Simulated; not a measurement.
# CrGe2N4 under H-SiC-F chair, AC: dipole of the cell against applied field, fitted and tested on a withheld row

System: CrGe2N4 under H-SiC-F chair, AC, 4 N, 2 Ge, 1 Cr, 1 F, 1 C, 1 Si and 1 H in the cell. Cell as run: a = 3.041, b = 3.041, c = 31.563 Å, angles 90.0, 90.0, 120.0°, 11 atoms. From the study “Stack of CrGe2N4 under H-SiC-F chair, shifted by two thirds of the diagonal in a perpendicular field”.

Method: plane-wave DFT, PBE+U-D3(BJ), built-in PAW; response to a field along the normal, atoms held. The program's warnings: filled band counts differ across k points, stability check not made and xc potential rough in thin density. There is no gap over 0.03 eV, with or without the field. Spin-orbit coupling is left out. The outer anions sit over the metal atoms, one of several polytypes of such layers and not the lowest for every compound.

Results; the value marked ? is withheld:

| applied field (V/Å) | dipole of the cell (e·Å) |
| --- | --- |
| -0.05 | 0.0908 |
| 0 | 0.1176 |
| 0.05 | ? |
| 0.1 | 0.1710 |
| 0.2 | 0.2243 |
| 0.3 | 0.2775 |

What dipole of the cell should the row at applied field = 0.05 V/Å hold? Fit a suitable law to the other rows.

**Law.** In a weak field the induced dipole is proportional to the field, so the points should lie on a straight line whose intercept is the permanent dipole. In symbols, p = c0 + c1 F, with dipole of the cell in e·Å.

**Fit.** Least squares on 5 rows: the means are 0.11 for F and 0.17624 for the value; the sums about the means are Sxx = 0.082 and Sxy = 0.043738. So c1 = Sxy/Sxx = 0.53339 and c0 = 0.17624 − c1 × 0.11 = 0.117567.

| applied field (V/Å) | computed | fit | computed − fit |
| --- | --- | --- | --- |
| -0.05 | 0.0908 | 0.09090 | -0.00010 |
| 0 | 0.1176 | 0.11757 | 0.00003 |
| 0.1 | 0.1710 | 0.17091 | 0.00009 |
| 0.2 | 0.2243 | 0.22425 | 0.00005 |
| 0.3 | 0.2775 | 0.27758 | -0.00008 |

The slope, 0.533 e Å²/V, is the response of the cell; times 14.40 eV Å it is a polarisability volume α of 7.68 Å³. Over the cell's area of 8.011 Å², 4πα/A = 12 Å, which in a slab model is d (1 − 1/ε).

**Prediction.** At applied field = 0.05 V/Å the law predicts 0.14424 e·Å. The computed value is 0.1443 e·Å, within one unit of its last digit of the prediction. The row lies between fitted rows, so this is an interpolation. The miss is of the size of the rounding of the printed values.

Measured cost of this study's runs, whether or not they are used above (PBE+U-D3(BJ), spin-polarised, CrSiGe2HCN4F, 11 atoms, k-mesh 18×18×1, cutoff 420 eV), all on 4 threads of Arm Neoverse V1, shared host:

| run | runs | wall time |
| --- | --- | --- |
| SCF, bands and DOS | 2 | 1.9 min each |
| SCF and bands | 4 | 88 to 90 s each |

[Hosts, paths, dates, database ids (printed as entryN), source tags and the programs' standing remarks are cut or masked in the printed files.]

[Maps of the electrostatic potential energy from the program leave out the sawtooth potential of an applied field or a dipole correction, so their vacuum need not be flat; planar profiles and work functions include it.]
